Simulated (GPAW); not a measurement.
```xyz
14
Lattice="-1.550 8.054 0.000 -7.750 2.685 0.000 0.000 0.000 10.400" Properties=species:S:1:pos:R:3 subject="C K ELNES/XANES of a SiC monolayer from DFT" method="X-ray absorption from dipole matrix elements to empty bands, plane-wave PAW PBE (and 2 further levels or steps)" program="GPAW 26.7.0" settings_of_one_run="absorber element C, edge K, core hole XCH, cutoff 400 eV, 2×2×1 k-mesh, smearing width 0.04 eV, charge keyword -1 e, hole distance 8.202 Å, k mesh spectrum 3×3×1, empty bands 170, core width tabulated 0.0868 eV" cost="6 runs, 6.4 min in all on 4 MPI ranks of Arm Neoverse V1, shared host (the runs of this entry)" notes="The mesh is coarse (0.29 Å⁻¹ between points), so small maxima may be mesh ripples." absorber_and_edge="C K, atom 8 of the ground-state input (counted from 1)" surroundings="3 Si at 1.79 Å (trigonal planar)" highest_intensity_below_16_ev="2.9 eV above the zero, height 1.87" photon_energy_of_the_zero_with_the_added_terms="283.6 eV (raw 290.3 eV; uncertain by a few eV)"
Si    0.000    0.000    5.200
Si   -1.550    2.685    5.200
Si   -4.650    2.685    5.200
Si   -3.100    5.369    5.200
Si   -6.200    5.369    5.200
Si   -4.650    8.054    5.200
Si   -7.750    8.054    5.200
C    -6.200    3.580    5.200
C    -7.750    6.264    5.200
C    -3.100    3.580    5.200
C    -1.550    6.264    5.200
C    -4.650    6.264    5.200
C    -1.550    0.895    5.200
C    -6.200    8.949    5.200
```

[Logs are printed without paths, hosts, clocks, repeated set-up lines and the standing remarks that a program may print on its own settings, such as how far it seeks lower states.]

[Hosts, paths, dates, database ids (printed as entryN), source tags and the programs' standing remarks are cut or masked in the printed files.]

[Lists of maxima count a maximum above −3 eV only where it reaches 4 % of the highest in the window and stands out from its surroundings by 2 % of it (1.5 % where it reaches 55 %); shoulders and weaker maxima are passed over, and of the rest the first, up to two pre-edge ones and the few strongest are named.]
